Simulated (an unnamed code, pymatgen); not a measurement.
**Li3Cr, a series: Sc in place of Cr**

Space group Cmmm (no. 65), a = 2.8369 Å, b = 3.9932 Å, c = 9.7145 Å.

| site | atom | x | y | z |
| --- | --- | --- | --- | --- |
| 2a | Cr | 0 | 0 | 0 |
| 4l | Li | 1/2 | 0 | 0.2341 |
| 2d | Li | 0 | 0 | 1/2 |

The structure is made up (other elements in a known structure type) and was relaxed with DFT (PBEsol) in that symmetry; it need not be stable.

The pattern is calculated, not measured: kinematic powder X-ray diffraction, neutral independent atoms without anomalous dispersion, Lorentz-polarisation factor of an unpolarised beam without monochromator (pymatgen; no thermal factor).

Radiation: Mo Kα (mean) X-rays, λ = 0.71073 Å; lines of intensity 2 or more. Sites are counted in the order of the table. The series: Sc in place of Cr, at the fixed cell. At x = 0.5 the mixed sites hold 0.5 Cr, 0.5 Sc (multiplicity 2), and the other members scale with x.

The cell is held, so positions stay and only intensities move (strongest line of each pattern = 100).

```csv
2θ (°),hkl,x = 0,0.1,0.5
4.19,001,100.0,100.0,100.0
8.39,002,21.3,21.2,20.8
12.60,003,7.0,6.9,6.6
16.83,004,7.1,7.2,7.3
17.68,110,6.3,6.2,6.0
18.18,111,11.1,11.0,10.6
19.60,112,18.8,18.8,19.1
20.50,020,4.1,4.1,4.2
20.94,021,3.9,3.9,3.8
21.08,005,2.2,2.2,2.2
21.77,113,7.5,7.5,7.3
22.19,022,3.1,3.1,3.0
24.14,023,2.1,2.0,<2
24.50,114,4.7,4.6,4.5
26.64,024,3.5,3.6,3.6
27.64,115,2.4,2.3,2.2
```

Among lines that reach an intensity of 2 and stay in both lists, at x = 0.5 115 falls most (2.4 to 2.2). Each list is scaled to its own strongest line, so a change of that line moves all others; ratios of lines are what counts. These lines move by under 10 %, so this radiation hardly sees the change.

The contrast between Cr and Sc is 3 electrons for X-rays and 8.65 fm for neutrons (3.635 and 12.29 fm).

The same ends with neutrons of λ = 1.494 Å (no thermal factor), 2θ from 5° to 80°, the lines of either list (24 at most); a dash means under 2:

| 2θ (°) | hkl | x = 0 | 0.5 |
| --- | --- | --- | --- |
| 8.82 | 001 | 100.0 | 100.0 |
| 17.69 | 002 | 28.3 | 26.9 |
| 26.68 | 003 | 19.0 | 15.3 |
| 37.69 | 110 | 13.8 | 12.9 |
| 38.78 | 111 | 29.8 | 26.4 |
| 41.92 | 112 | 2.9 | - |
| 44.91 | 021 | 8.8 | 8.8 |
| 45.22 | 005 | 2.2 | 3.1 |
| 46.77 | 113 | 11.9 | 13.9 |
| 47.72 | 022 | 8.8 | 8.4 |
| 52.15 | 023 | 11.3 | 9.1 |
| 52.98 | 114 | 13.7 | 13.5 |
| 54.95 | 006 | 2.8 | 2.9 |
| 60.28 | 115 | 22.0 | 16.4 |
| 64.31 | 201 | 4.9 | 4.9 |
| 64.89 | 025 | 2.5 | 3.5 |
| 65.13 | 007 | 5.8 | 4.1 |
| 66.55 | 202 | 5.2 | 5.0 |
| 70.19 | 203 | 7.3 | 5.8 |
| 72.88 | 026 | 3.7 | 3.9 |
| 76.62 | 130 | 4.5 | 4.2 |
| 77.31 | 131 | 10.2 | 9.0 |
| 77.77 | 117 | 2.8 | 4.7 |

Measured cost of this study's runs, whether or not they are used above (Li3Cr), all on 4 threads of Intel Xeon Platinum 8259CL at 2.50GHz (Skylake/Cascade Lake), shared host:

| program | run | level | atoms | k-mesh | cutoff | runs | wall time |
| --- | --- | --- | --- | --- | --- | --- | --- |
| pymatgen | X-ray powder pattern | – | – | – | – | 4 | 1.6 s each |
| pymatgen | neutron powder pattern | – | – | – | – | 2 | 1.6 s each |
| unnamed code | cell relaxation | PBEsol, spin-polarised | 4 | 11×11×3 | 420 eV | 1 | 36 s |

[Logs are printed without paths, hosts, clocks, repeated set-up lines and the standing remarks that a program may print on its own settings, such as how far it seeks lower states.]

[A formula made up here can match a known compound.]
